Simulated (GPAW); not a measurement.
Records of electronic-structure calculations.

```
! title: Li/Ag(111): work function by functional and basis
! method: GPAW, PAW setups; slab in vacuum (and 2 further levels or steps)
! program: GPAW 26.7.0
! settings of one run: mode pw, cutoff 400 eV, PBE, k mesh (12, 12), fermi-dirac smearing, smearing width 0.1 eV, nbands 300, dipole on, probe 4.8 Å
! cost: 9 runs, 68 min in all on 1 thread of Arm Neoverse V1, shared host (the runs of this entry)
! notes: The in-plane lattice was kept as typed, which isn’t the functional’s own and leaves some strain; spin-orbit coupling and temperature are left out.
! work function, upper and lower face: 3.582 and 4.475 eV
! dipole along the normal: 0.0357 e Å
CELL_PARAMETERS angstrom
2.89207 0.00000 0.00000
1.44603 2.50460 0.00000
0.00000 0.00000 23.41407
ATOMIC_POSITIONS crystal
Ag 0.00000 0.00000 0.29897
Ag 0.33333 0.33333 0.39982
Ag 0.66667 0.66667 0.50235
Ag 0.00000 0.00000 0.60644
Li 0.33333 0.33333 0.69736
```

[Logs are printed without paths, hosts, clocks, repeated set-up lines and the standing remarks that a program may print on its own settings, such as how far it seeks lower states.]

[Hosts, paths, dates, database ids (printed as entryN), source tags and the programs' standing remarks are cut or masked in the printed files.]
